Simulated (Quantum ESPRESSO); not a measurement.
# Simulated XPS, UPS and emission spectra of CaF2, part 3 of 7

Aim: the valence spectrum of CaF2 from He I to hard X-rays, and which orbitals make each feature.

Quantum ESPRESSO 7.5; DFT, LDA, plane waves, ultrasoft GBRV pseudopotentials, scalar-relativistic.

So far. Step 2 (The base run: self-consistent run): At this level the gap is 6.90 eV on the k-mesh of the self-consistent run, which can miss the band edges.

## (4) Projected DOS and spectra

projwfc.x splits the states by atom and shell, which the spectra need, since each shell has its own cross section.

Input file projwfc.in:

```
&projwfc
  prefix = 'pes'
  outdir = './tmp'
  filpdos = 'pes'
  ngauss = 0
  degauss = 0.00735
  DeltaE = 0.05
  Emin = -26.11
  Emax = 15.89
/
```

The run is started by

```bash
$ OMP_NUM_THREADS=1 mpirun -n 4 projwfc.x -nk 4 -in projwfc.in > projwfc.out
```

The program printed:

```text
[banner, memory and clock lines left out]
Program PROJWFC v.7.5 starts

          URL

     ./tmp/pes.save/

     IMPORTANT: XC functional enforced from input :
     Exchange-correlation= PZ
                           (   1   1   0   0   0   0   0)
     Any further DFT definition will be discarded
     Please, verify this is what you really want

     G-vector sticks info

     Check: negative core charge=   -0.000001

     Gaussian broadening (read from input): ngauss,degauss=   0    0.007350

     Calling projwave ....

  Problem Sizes
  natomwfc =           18
  nbnd     =           22
  nkstot   =           72
  npwx     =         1211
  nkb      =           34

     Atomic states used for projection
     (read from pseudopotential files):

     state #   1: atom   1 (Ca ), wfc  1 (l=0 m= 1)
     state #   2: atom   1 (Ca ), wfc  2 (l=1 m= 1)
     state #   3: atom   1 (Ca ), wfc  2 (l=1 m= 2)
     state #   4: atom   1 (Ca ), wfc  2 (l=1 m= 3)
     state #   5: atom   1 (Ca ), wfc  3 (l=0 m= 1)
     state #   6: atom   1 (Ca ), wfc  4 (l=2 m= 1)
     state #   7: atom   1 (Ca ), wfc  4 (l=2 m= 2)
     state #   8: atom   1 (Ca ), wfc  4 (l=2 m= 3)
     state #   9: atom   1 (Ca ), wfc  4 (l=2 m= 4)
     state #  10: atom   1 (Ca ), wfc  4 (l=2 m= 5)
     state #  11: atom   2 (F  ), wfc  1 (l=0 m= 1)
     state #  12: atom   2 (F  ), wfc  2 (l=1 m= 1)
     state #  13: atom   2 (F  ), wfc  2 (l=1 m= 2)
     state #  14: atom   2 (F  ), wfc  2 (l=1 m= 3)
     state #  15: atom   3 (F  ), wfc  1 (l=0 m= 1)
     state #  16: atom   3 (F  ), wfc  2 (l=1 m= 1)
     state #  17: atom   3 (F  ), wfc  2 (l=1 m= 2)
     state #  18: atom   3 (F  ), wfc  2 (l=1 m= 3)

 k =   0.0000000000  0.0000000000  0.0000000000
==== e(   1) =   -32.57534 eV ====
     psi = 0.956*[#   1]+0.042*[#   5]
    |psi|^2 = 1.000
==== e(   2) =   -16.61161 eV ====
     psi = 0.385*[#  11]+0.385*[#  15]+0.214*[#   5]+0.017*[#   1]
    |psi|^2 = 1.000
==== e(   3) =   -15.79600 eV ====
     psi = 0.500*[#  11]+0.500*[#  15]
    |psi|^2 = 0.999
==== e(   4) =   -13.75919 eV ====
     psi = 0.331*[#   2]+0.331*[#   3]+0.331*[#   4]
    |psi|^2 = 1.000
==== e(   5) =   -13.75919 eV ====
     psi = 0.331*[#   2]+0.331*[#   3]+0.331*[#   4]
    |psi|^2 = 1.000
==== e(   6) =   -13.75919 eV ====
     psi = 0.331*[#   2]+0.331*[#   3]+0.331*[#   4]
    |psi|^2 = 1.000
==== e(   7) =     0.77072 eV ====
     psi = 0.142*[#  12]+0.142*[#  13]+0.142*[#  14]+0.142*[#  16]+0.142*[#  17]
          +0.142*[#  18]+0.049*[#   7]+0.049*[#   8]+0.049*[#  10]
    |psi|^2 = 0.999
==== e(   8) =     0.77072 eV ====
     psi = 0.142*[#  12]+0.142*[#  13]+0.142*[#  14]+0.142*[#  16]+0.142*[#  17]
          +0.142*[#  18]+0.049*[#   7]+0.049*[#   8]+0.049*[#  10]
    |psi|^2 = 0.999
==== e(   9) =     0.77072 eV ====
     psi = 0.142*[#  12]+0.142*[#  13]+0.142*[#  14]+0.142*[#  16]+0.142*[#  17]
          +0.142*[#  18]+0.049*[#   7]+0.049*[#   8]+0.049*[#  10]
    |psi|^2 = 0.999
==== e(  10) =     2.67619 eV ====
     psi = 0.165*[#  12]+0.165*[#  13]+0.165*[#  14]+0.165*[#  16]+0.165*[#  17]
          +0.165*[#  18]+0.002*[#   2]+0.002*[#   3]+0.002*[#   4]
    |psi|^2 = 0.996
==== e(  11) =     2.67619 eV ====
     psi = 0.165*[#  12]+0.165*[#  13]+0.165*[#  14]+0.165*[#  16]+0.165*[#  17]
          +0.165*[#  18]+0.002*[#   2]+0.002*[#   3]+0.002*[#   4]
    |psi|^2 = 0.996
==== e(  12) =     2.67619 eV ====
     psi = 0.165*[#  12]+0.165*[#  13]+0.165*[#  14]+0.165*[#  16]+0.165*[#  17]
          +0.165*[#  18]+0.002*[#   2]+0.002*[#   3]+0.002*[#   4]
    |psi|^2 = 0.996
==== e(  13) =     9.83866 eV ====
     psi = 0.734*[#   5]+0.112*[#  11]+0.112*[#  15]+0.027*[#   1]
    |psi|^2 = 0.985
==== e(  14) =    11.98044 eV ====
     psi = 0.497*[#   6]+0.497*[#   9]
    |psi|^2 = 0.993
==== e(  15) =    11.98044 eV ====
     psi = 0.497*[#   6]+0.497*[#   9]
    |psi|^2 = 0.993
==== e(  16) =    14.13727 eV ====
     psi = 0.283*[#   7]+0.283*[#   8]+0.283*[#  10]+0.024*[#  12]+0.024*[#  13]
          +0.024*[#  14]+0.024*[#  16]+0.024*[#  17]+0.024*[#  18]
    |psi|^2 = 0.993
[...]
psi = 0.283*[#   7]+0.283*[#   8]+0.283*[#  10]+0.024*[#  12]+0.024*[#  13]
          +0.024*[#  14]+0.024*[#  16]+0.024*[#  17]+0.024*[#  18]
[...]
psi = 0.283*[#   7]+0.283*[#   8]+0.283*[#  10]+0.024*[#  12]+0.024*[#  13]
          +0.024*[#  14]+0.024*[#  16]+0.024*[#  17]+0.024*[#  18]
[...]
psi = 0.007*[#   5]+0.002*[#  11]+0.002*[#  15]
[...]
k =   0.0589255651  0.0589255651 -0.0589255651
[...]
psi = 0.960*[#   1]+0.039*[#   5]
[...]
psi = 0.382*[#  11]+0.382*[#  15]+0.208*[#   5]+0.015*[#   1]+0.004*[#   2]
          +0.004*[#   3]+0.004*[#   4]
[...]
psi = 0.497*[#  11]+0.497*[#  15]+0.002*[#   7]+0.002*[#   8]+0.002*[#  10]

[...]
psi = 0.331*[#   2]+0.331*[#   3]+0.331*[#   4]
[...]
psi = 0.331*[#   2]+0.331*[#   3]+0.331*[#   4]
[...]
psi = 0.327*[#   2]+0.327*[#   3]+0.327*[#   4]+0.006*[#  11]+0.006*[#  15]

[...]
psi = 0.142*[#  12]+0.142*[#  13]+0.142*[#  14]+0.142*[#  16]+0.142*[#  17]
          +0.142*[#  18]+0.048*[#   7]+0.048*[#   8]+0.048*[#  10]
[...]
psi = 0.142*[#  12]+0.142*[#  13]+0.142*[#  14]+0.142*[#  16]+0.142*[#  17]
          +0.142*[#  18]+0.048*[#   7]+0.048*[#   8]+0.048*[#  10]
[...]
psi = 0.143*[#  12]+0.143*[#  13]+0.143*[#  14]+0.143*[#  16]+0.143*[#  17]
          +0.143*[#  18]+0.047*[#   7]+0.047*[#   8]+0.047*[#  10]
[...]
psi = 0.163*[#  12]+0.163*[#  13]+0.163*[#  14]+0.163*[#  16]+0.163*[#  17]
          +0.163*[#  18]+0.010*[#   5]+0.002*[#  11]+0.002*[#  15]+0.001*[#   2]
          +0.001*[#   3]+0.001*[#   4]+0.001*[#   1]
[...]
+0.165*[#  18]+0.002*[#   2]+0.002*[#   3]+0.002*[#   4]+0.001*[#   6]
          +0.001*[#   9]
[...]
+0.165*[#  18]+0.002*[#   2]+0.002*[#   3]+0.002*[#   4]+0.001*[#   6]
          +0.001*[#   9]
[...]
+0.002*[#  13]+0.002*[#  14]+0.002*[#  16]+0.002*[#  17]+0.002*[#  18]

[...]
psi = 0.495*[#   6]+0.495*[#   9]
[...]
psi = 0.495*[#   6]+0.495*[#   9]
[...]
+0.023*[#  14]+0.023*[#  16]+0.023*[#  17]+0.023*[#  18]+0.002*[#  11]
          +0.002*[#  15]
[...]
+0.024*[#  14]+0.024*[#  16]+0.024*[#  17]+0.024*[#  18]
[...]
psi = 0.495*[#   6]+0.495*[#   9]
[...]
+0.006*[#  15]+0.002*[#   5]
[...]
psi = 0.002*[#   7]+0.002*[#   8]+0.002*[#  10]
[...]
k =   0.2357022604  0.1178511302 -0.1178511302
[...]
+0.023*[#   4]+0.008*[#   1]
[...]
+0.004*[#   2]+0.004*[#   3]+0.004*[#   4]
[...]
+0.001*[#  17]+0.001*[#  18]
[...]
+0.006*[#  15]+0.004*[#   1]
[...]
+0.002*[#   3]+0.002*[#   4]
[...]
+0.002*[#   2]+0.002*[#   3]+0.002*[#   4]
[...]
psi = 0.003*[#   7]+0.003*[#   8]+0.003*[#  10]
[...]
k =   0.2946278255  0.1767766953 -0.1767766953
[...]
psi = 0.002*[#   7]+0.002*[#   8]+0.002*[#  10]
[...]
psi = 0.001*[#   5]
[...]
k =   0.3535533906  0.2357022604 -0.2357022604
[...]
psi = 0.977*[#   1]+0.005*[#   7]+0.005*[#   8]+0.005*[#  10]
[...]
psi = 0.002*[#   7]+0.002*[#   8]+0.002*[#  10]
[...]
psi = 0.002*[#   5]
[...]
k =  -0.2946278255 -0.4124789557  0.4124789557
[...]
psi = 0.002*[#   5]
[...]
k =  -0.2357022604 -0.3535533906  0.3535533906
[...]
psi = 0.002*[#   5]+0.001*[#   7]+0.001*[#   8]+0.001*[#  10]
[...]
k =  -0.1767766953 -0.2946278255  0.2946278255
[...]
psi = 0.980*[#   1]+0.005*[#   7]+0.005*[#   8]+0.005*[#  10]
[...]
psi = 0.002*[#   7]+0.002*[#   8]+0.002*[#  10]+0.001*[#   5]
[...]
k =  -0.1178511302 -0.2357022604  0.2357022604
[...]
psi = 0.003*[#   7]+0.003*[#   8]+0.003*[#  10]
[...]
k =  -0.0589255651 -0.1767766953  0.1767766953
[...]
psi = 0.003*[#   7]+0.003*[#   8]+0.003*[#  10]
[...]
k =  -0.0000000000 -0.1178511302  0.1178511302
[...]
psi = 0.494*[#   6]+0.494*[#   9]+0.002*[#   5]
[...]
psi = 0.002*[#   7]+0.002*[#   8]+0.002*[#  10]
[...]
k =   0.2357022604  0.0000000000 -0.0000000000
[...]
psi = 0.003*[#   7]+0.003*[#   8]+0.003*[#  10]
[...]
psi = 0.003*[#   7]+0.003*[#   8]+0.003*[#  10]
[...]
k =   0.2946278255  0.0589255651 -0.0589255651
[...]
psi = 0.979*[#   1]+0.014*[#   5]
[...]
psi = 0.496*[#   6]+0.496*[#   9]
[...]
psi = 0.004*[#   7]+0.004*[#   8]+0.004*[#  10]
[...]
psi = 0.002*[#   5]+0.002*[#   7]+0.002*[#   8]+0.002*[#  10]
[...]
psi = 0.001*[#   6]+0.001*[#   9]
[...]
k =   0.3535533906  0.1178511302 -0.1178511302
[...]
+0.001*[#  16]+0.001*[#  17]+0.001*[#  18]
[...]
psi = 0.001*[#   6]+0.001*[#   9]
[...]
k =   0.4124789557  0.1767766953 -0.1767766953
[...]
psi = 0.982*[#   1]+0.003*[#   7]+0.003*[#   8]+0.003*[#  10]
[...]
+0.145*[#  18]+0.027*[#   6]+0.027*[#   9]+0.025*[#   5]+0.013*[#
[... cut ...]
(   9) =     1.63354 eV ====
[...]
+0.004*[#  16]+0.004*[#  17]+0.004*[#  18]
[...]
psi = 0.006*[#   5]
[...]
psi = 0.002*[#   6]+0.002*[#   9]
[...]
k =  -0.0589255651 -0.2946278255  0.4124789557
[...]
+0.001*[#  18]
[...]
+0.001*[#   2]+0.001*[#   3]+0.001*[#   4]
[...]
psi = 0.003*[#   5]
[...]
psi = 0.002*[#   6]+0.002*[#   9]
[...]
k =   0.0000000000 -0.2357022604  0.3535533906
[...]
+0.017*[#   2]+0.017*[#   3]+0.017*[#   4]
[...]
+0.002*[#  18]
[...]
+0.005*[#  15]+0.005*[#   1]
[...]
+0.003*[#   3]+0.003*[#   4]
[...]
+0.001*[#   3]+0.001*[#   4]
[...]
+0.001*[#   2]+0.001*[#   3]+0.001*[#   4]
[...]
+0.012*[#  18]
[...]
psi = 0.001*[#   5]
[...]
psi = 0.002*[#   6]+0.002*[#   9]
[...]
k =   0.4714045208  0.1178511302 -0.0000000000
[...]
psi = 0.986*[#   1]+0.003*[#   6]+0.003*[#   9]
[...]
+0.001*[#   6]+0.001*[#   9]
[...]
+0.007*[#   2]+0.007*[#   3]+0.007*[#   4]
[...]
+0.003*[#  14]+0.003*[#  16]+0.003*[#  17]+0.003*[#  18]
[...]
+0.002*[#  18]
[...]
+0.002*[#   5]
[...]
+0.004*[#  11]+0.004*[#  15]
[...]
+0.004*[#   3]+0.004*[#   4]+0.003*[#   6]+0.003*[#   9]
[...]
+0.004*[#   3]+0.004*[#   4]
[...]
+0.002*[#  15]
[...]
+0.162*[#  18]+0.007*[#   7]+0.007*[#   8]+0.007*[#  10]
[...]
+0.003*[#  15]+0.003*[#   7]+0.003*[#   8]+0.003*[#  10]+0.002*[#   1]

[...]
+0.002*[#  10]
[...]
+0.009*[#  12]+0.009*[#  13]+0.009*[#  14]+0.009*[#  16]+0.009*[#  17]
          +0.009*[#  18]
[...]
+0.032*[#   9]+0.029*[#  11]+0.029*[#  15]+0.006*[#  12]+0.006*[#  13]
          +0.006*[#  14]+0.006*[#  16]+0.006*[#  17]+0.006*[#  18]+0.001*[#   2]
          +0.001*[#   3]+0.001*[#   4]
[...]
+0.013*[#  14]+0.013*[#  16]+0.013*[#  17]+0.013*[#  18]
[...]
+0.011*[#  13]+0.011*[#  14]+0.011*[#  16]+0.011*[#  17]+0.011*[#  18]
          +0.004*[#  11]+0.004*[#  15]+0.004*[#   6]+0.004*[#   9]+0.003*[#   1]

[...]
psi = 0.063*[#   5]+0.004*[#  11]+0.004*[#  15]+0.003*[#   6]+0.003*[#   9]
          +0.003*[#  12]+0.003*[#  13]+0.003*[#  14]+0.003*[#  16]+0.003*[#  17]
          +0.003*[#  18]+0.002*[#   7]+0.002*[#   8]+0.002*[#  10]
    |psi|^2 = 0.097
==== e(  20) =    19.77611 eV ====
     psi = 0.004*[#   7]+0.004*[#   8]+0.004*[#  10]+0.001*[#  12]+0.001*[#  13]
          +0.001*[#  14]+0.001*[#  16]+0.001*[#  17]+0.001*[#  18]
    |psi|^2 = 0.020
==== e(  21) =    20.58777 eV ====
     psi = 0.016*[#   5]+0.001*[#  12]+0.001*[#  13]+0.001*[#  14]+0.001*[#  16]
          +0.001*[#  17]+0.001*[#  18]
    |psi|^2 = 0.026
==== e(  22) =    21.07651 eV ====
     psi = 0.001*[#   6]+0.001*[#   9]
    |psi|^2 = 0.010

 k =  -0.1767766953 -0.5303300859  0.6481812161
==== e(   1) =   -32.53280 eV ====
     psi = 0.979*[#   1]+0.005*[#   5]+0.002*[#   6]+0.002*[#   9]+0.001*[#   7]
          +0.001*[#   8]+0.001*[#  10]+0.001*[#  12]+0.001*[#  13]+0.001*[#  14]
          +0.001*[#  16]+0.001*[#  17]+0.001*[#  18]
    |psi|^2 = 1.000
==== e(   2) =   -16.85294 eV ====
     psi = 0.389*[#  11]+0.389*[#  15]+0.049*[#   2]+0.049*[#   3]+0.049*[#   4]
          +0.045*[#   5]+0.008*[#   7]+0.008*[#   8]+0.008*[#  10]
    |psi|^2 = 0.999
==== e(   3) =   -16.23703 eV ====
     psi = 0.434*[#  11]+0.434*[#  15]+0.027*[#   7]+0.027*[#   8]+0.027*[#  10]
          +0.016*[#   2]+0.016*[#   3]+0.016*[#   4]
    |psi|^2 = 1.000
==== e(   4) =   -13.85046 eV ====
     psi = 0.327*[#   2]+0.327*[#   3]+0.327*[#   4]+0.003*[#  12]+0.003*[#  13]
          +0.003*[#  14]+0.003*[#  16]+0.003*[#  17]+0.003*[#  18]
    |psi|^2 = 1.000
==== e(   5) =   -13.70798 eV ====
     psi = 0.311*[#   2]+0.311*[#   3]+0.311*[#   4]+0.026*[#  11]+0.026*[#  15]
```

Elapsed: 1.1 s, on 4 MPI ranks of AMD EPYC 9R45, shared host; 3.7 s of CPU time.

This step gave:

```yaml
zero_of_energy: valence-band maximum
gap_from_the_dos_mesh: 6.902 eV
share_of_occupied_states_in_no_projected_shell: 0.0022 of the occupied states in the window
```

The DOS has structure finer than the step of the table below, so its rows give means over 2 eV, whole bins alone (the curve runs from -21.6 to 13.0 eV). Peaks (eV: height): total -19.7: 7.53, -16.7: 14.1, -0.3: 9.12, 10.9: 8.46; F 2p -1.9: 6.57, -0.3: 8.86; Ca 3d 8.4: 2.3, 9.7: 5.33, 10.2: 3.02, 10.9: 7.7; Ca 4s -19.7: 0.514, 8.5: 0.308, 11.3: 0.368, 11.7: 0.357; Ca 4p/3d* 10.4: 0.245, 11.7: 0.268, 12.2: 0.480, 12.6: 0.258.

* holds the states left over by the projection beside any projected weight of its own. The DOS by E, zero at the valence-band maximum; means over each step; values in states/eV/cell:

```csv
E (eV),total,F 2p,Ca 3d,Ca 4s,Ca 4p/3d*,F 2s,Ca 3p
-20,1.80,0.00456,0.0897,0.0682,0,1.46,0.174
-18,0.210,3.2e-4,0.00862,2.1e-4,0,0.188,0.0126
-16,2.99,0.0306,0.00402,0.00108,0,0.184,2.77
-14,0,0,0,0,0,0,0
-12,0,0,0,0,0,0,0
-10,0,0,0,0,0,0,0
-8,0,0,0,0,0,0,0
-6,0,0,0,0,0,0,0
-4,8.2e-5,6.6e-5,1.1e-5,5.5e-6,0,0,0
-2,3.38,3.04,0.226,0.0631,0.0392,0.00800,0
0,2.62,2.53,0.0568,0.00829,0.0211,0.00309,0
2,0,0,0,0,0,0,0
4,0,0,0,0,0,0,0
6,0.00151,1.5e-5,0,0.00114,2.7e-5,3.3e-4,0
8,1.02,0.0805,0.736,0.127,0.0387,0.0339,0
10,3.76,0.162,3.27,0.128,0.0951,0.103,0
```

Simulated valence spectra by photon energy, shown to 13 eV, since a deeper line would dwarf them at some energies; the 100 % can be that line's tail at the edge; this run's widths, added to any smearing of the DOS itself: Gaussian 0.15 eV, Lorentzian 0.05 eV plus 0.03 an eV of depth. Table of intensity by binding energy, zero at the valence-band maximum; values in % of the maximum within 13 eV:

```csv
binding energy (eV),21.2 eV,40.8 eV,1253.6 eV,1486.7 eV,5414.7 eV
-1.0,0.532,0.534,0.822,0.867,1.45
-0.5,1.14,1.14,1.45,1.50,2.13
0.0,17.0,17.1,17.4,17.4,17.8
0.5,82.1,82.1,82.5,82.6,84.6
1.0,49.2,48.8,50.1,50.4,56.3
1.5,62.1,60.7,61.8,62.3,72.8
2.0,77.2,74.1,72.7,73.0,81.3
2.5,16.8,16.0,16.4,16.7,23.1
3.0,2.02,1.94,2.39,2.48,3.87
3.5,0.694,0.682,1.18,1.26,2.33
4.0,0.394,0.395,0.933,1.02,2.09
4.5,0.260,0.266,0.847,0.936,2.07
5.0,0.185,0.195,0.825,0.920,2.12
5.5,0.139,0.152,0.836,0.939,2.23
6.0,0.109,0.124,0.869,0.981,2.38
6.5,0.0876,0.105,0.921,1.04,2.57
7.0,0.0720,0.0920,0.989,1.12,2.79
7.5,0.0603,0.0829,1.07,1.22,3.05
8.0,0.0512,0.0768,1.18,1.34,3.36
8.5,0.0441,0.0730,1.30,1.48,3.73
9.0,0.0384,0.0712,1.45,1.66,4.17
9.5,0.0337,0.0712,1.64,1.87,4.70
10.0,0.0298,0.0730,1.87,2.13,5.35
10.5,0.0266,0.0768,2.15,2.46,6.15
11.0,0.0239,0.0829,2.51,2.87,7.16
11.5,-,0.0919,2.98,3.40,8.45
12.0,-,0.105,3.60,4.11,10.1
12.5,-,0.124,4.45,5.08,12.5
```

Maxima picked by a test of local sharpness, so broad peaks and shoulders can be missing; peaks within 0.45 eV of a curve's cut are left out. Valence peaks, by row:

```csv
photon energy (eV),binding energy (eV),height (% of the maximum within 13 eV),main shell,its share (%)
21.2,1.897,84.29,F 2p,88.19
21.2,0.3469,100,F 2p,96.58
40.8,19.5,6.692,F 2s,62.43
40.8,16.65,12.6,Ca 3p,89.54
40.8,1.897,81.37,F 2p,92.63
40.8,0.3469,100,F 2p,97.93
1254,19.6,297.2,F 2s,87.75
1254,16.65,507.9,Ca 3p,93.78
1254,1.847,80.7,F 2p,93.88
1254,0.3469,100,F 2p,98.08
1487,19.6,347.7,F 2s,88.15
1487,16.65,574.6,Ca 3p,93.56
1487,1.847,81.14,F 2p,93.18
1487,0.3469,100,F 2p,97.88
5415,19.55,1130,F 2s,91.85
5415,16.65,1261,Ca 3p,90.22
5415,1.847,91.23,F 2p,79.74
5415,0.3469,100,F 2p,94.17
```

Shapes are the site's partial DOS without matrix elements, which overweights lines from ligand s bands. Table of intensity, F K by emission energy less the core level's binding energy, zero at the valence-band maximum; read off at these points:

```csv
emission energy less the core level's binding energy (eV),"intensity, F K (% of the unpolarised maximum)"
-21.50,0.0385
-21.00,0.0484
-20.50,0.0726
-20.00,0.123
-19.50,0.159
-19.00,0.138
-18.50,0.118
-18.00,0.152
-17.50,0.318
-17.00,0.681
-16.50,0.798
-16.00,0.475
-15.50,0.216
-15.00,0.124
-14.50,0.0958
-14.00,0.0863
-13.50,0.0839
-13.00,0.0852
-12.50,0.0889
-12.00,0.0945
-11.50,0.102
-11.00,0.111
-10.50,0.122
-10.00,0.136
-9.50,0.152
-9.00,0.172
-8.50,0.196
-8.00,0.227
-7.50,0.266
-7.00,0.316
-6.50,0.383
-6.00,0.475
-5.50,0.606
-5.00,0.805
-4.50,1.13
-4.00,1.75
-3.50,3.46
-3.00,11.0
-2.50,38.6
-2.00,82.5
-1.50,92.5
-1.00,91.0
-0.62,99.8
-0.50,98.6
0.00,55.7
0.50,13.0
1.00,3.46
```

Sums over each group's atoms; left-over states aren't shared out by site. Site centres, by row:

```csv
group,element,shell,occupied states,centre of occupied part (eV),centre up to the window's top (eV)
Ca1,Ca,4s,0.2817,-10.56,5.515
Ca1,Ca,3p,5.915,-16.74,-16.74
Ca1,Ca,3d,0.7711,-6.284,8.651
F2,F,2s,3.69,-19.01,-16.99
F2,F,2p,11.22,-1.277,-0.6628
```

[end of part 3 of 7]

[Logs are printed without paths, hosts, clocks, repeated set-up lines and the standing remarks that a program may print on its own settings, such as how far it seeks lower states.]

[Hosts, paths, dates, database ids (printed as entryN), source tags and the programs' standing remarks are cut or masked in the printed files.]

[Maps of the electrostatic potential energy from the unnamed code leave out the sawtooth potential of an applied field or a dipole correction, so their vacuum need not be flat; work functions include it.]

[Peak lists hold at most the 14 tallest peaks of each spectrum; further lines can be left out.]
